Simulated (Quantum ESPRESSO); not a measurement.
# Zn2SeS (Se on 50 % of the S sites, one arrangement): which shell does photoemission see at 21.2 and 60 eV? (LDA)

The valence band of Zn2SeS (Se on 50 % of the S sites, one arrangement) mixes several shells. Work out by hand which one leads the spectrum's area at each photon energy.

Filled states come from the projected DOS of Quantum ESPRESSO 7.5 (LDA, plane waves); cross sections σ and asymmetry parameters β are those of free atoms in a Dirac–Hartree–Slater calculation. A shell's area is states × σ × angular factor, which is 1 − β·P₂(cos θ)/2 for unpolarised light, with θ = 60° from the beam and P₂ = -0.125.

**At 21.2 eV** (states counted from 11.2 eV below the zero; other shells add 1 to the products' sum of 93.3):

```
shell  filled states a cell  cross section (Mb an electron)     β  angular factor  product  share by hand (%)  share in the simulated spectrum (%)
Zn 3d                 79.20                           0.394  0.01            1.00     31.2                 33                                   33
Se 4p                 17.37                            2.04  1.83            1.11     39.5                 42                                   42
 S 3p                 17.88                            1.08  1.85            1.12     21.5                 23                                   23
```

**At 60 eV** (states counted from 15.1 eV below the zero; other shells add 2.3 to the products' sum of 81.9):

```
shell  filled states a cell  cross section (Mb an electron)     β  angular factor  product  share by hand (%)  share in the simulated spectrum (%)
Zn 3d                 79.79                           0.934  0.19            1.01     75.4                 92                                   92
Se 4p                 17.39                          0.0445  0.06            1.00    0.776                  1                                    1
 S 3p                 17.89                           0.182  1.01            1.06     3.47                  4                                    4
```

Se 4p leads at 21.2 eV and Zn 3d at 60 eV. Between the two energies σ of Se 4p changes by a factor 0.022 and that of Zn 3d by 2.4, so their ratio moves 109-fold in favour of the second. The simulated spectrum uses the same rule on the energy-resolved DOS, so the two share columns agree within a few points.

Only crystals where the two columns agree within 4 points and the lead is clear are worked in this form. Free-atom cross sections ignore the solid's final states, no escape depth or background enters, and the count of states a shell hangs on the projection.

Measured cost of this study's runs, whether or not they are used above (LDA, Zn2SeS, 16 atoms, k-mesh 4×4×4, cutoff 544.2 eV), all on 8 MPI ranks of Arm Neoverse V2, shared host:

| program | run | wall time |
| --- | --- | --- |
| Quantum ESPRESSO's pw.x | relaxation of atoms | 8.7 min |
| Quantum ESPRESSO's pw.x | SCF | 2.2 min |
| Quantum ESPRESSO's projwfc.x | projections | 3.2 s |

Each time is that of one step. Some steps read the files of earlier runs, which need not all be listed here.

[Logs are printed without paths, hosts, clocks, repeated set-up lines and the standing remarks that a program may print on its own settings, such as how far it seeks lower states.]
